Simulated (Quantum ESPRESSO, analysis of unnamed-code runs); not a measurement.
Computed results, one entry a study. Some values are withheld and marked by numbers in brackets.

### Vibrations at C_Si in Si (Fd-3m) from displaced atoms (Quantum ESPRESSO)

The cell holds 64 atoms: 63 Si and 1 C. Its edges and angles: a = 10.936 Å, b = 10.936 Å, c = 10.936 Å, α = 90.0°, β = 90.0°, γ = 90.0°. It derives from Si. Nearest the centre at fractional (0.500, 0.500, 0.500): C57 at 0.00 Å, Si38 at 2.03 Å, Si61 at 2.04 Å, Si16 at 2.04 Å, Si23 at 2.04 Å, Si59 at 3.77 Å, Si44 at 3.77 Å, Si60 at 3.78 Å.

| Item | Value |
| --- | --- |
| method | Quantum ESPRESSO plane-wave DFT, PBE, GBRV 1.5 PBE potentials; relaxation of all atoms of a defect supercell at fixed charge in a uniform background (and 2 further levels or steps) |
| program | Quantum ESPRESSO 7.5 and analysis of the unnamed code runs 0.2.0 |
| settings of one run | cutoff 612.256 eV, 136 bands, potential files Si: si_pbe_v1.uspp.F.UPF, C: c_pbe_v1.2.uspp.F.UPF, valence Si: 4.0, C: 4.0 e, potential kinds Si: us, C: us |
| cost | 31 runs, 66 min in all on 4 MPI ranks of Arm Neoverse N1, shared host (the runs of this entry) |
| notes | Limits: harmonic modes at zero temperature, one cell at the zone centre, and PBE’s own bond lengths, which move frequencies by a few per cent; hydrogen in a bridge or a short hydrogen bond is strongly anharmonic, and modes on the outer displaced atoms depend on the cut. |
| atoms displaced | 5 |
| highest modes | [2] |
| highest mode lies on | [1] |

Q: Give the missing entries.

[1] highest mode lies on (Si63C (C_Si)): C57, share 0.82. The highest mode lies at 558 cm⁻¹, with a share of 0.82 on C57.
[2] highest modes (Si63C (C_Si)): 558 (3 modes), 373, 359 (2 modes), 351 (3 modes) cm⁻¹. The highest mode lies at 558 cm⁻¹, with a share of 0.82 on C57.

[Hosts, paths, dates, database ids (printed as entryN), source tags and the programs' standing remarks are cut or masked in the printed files.]
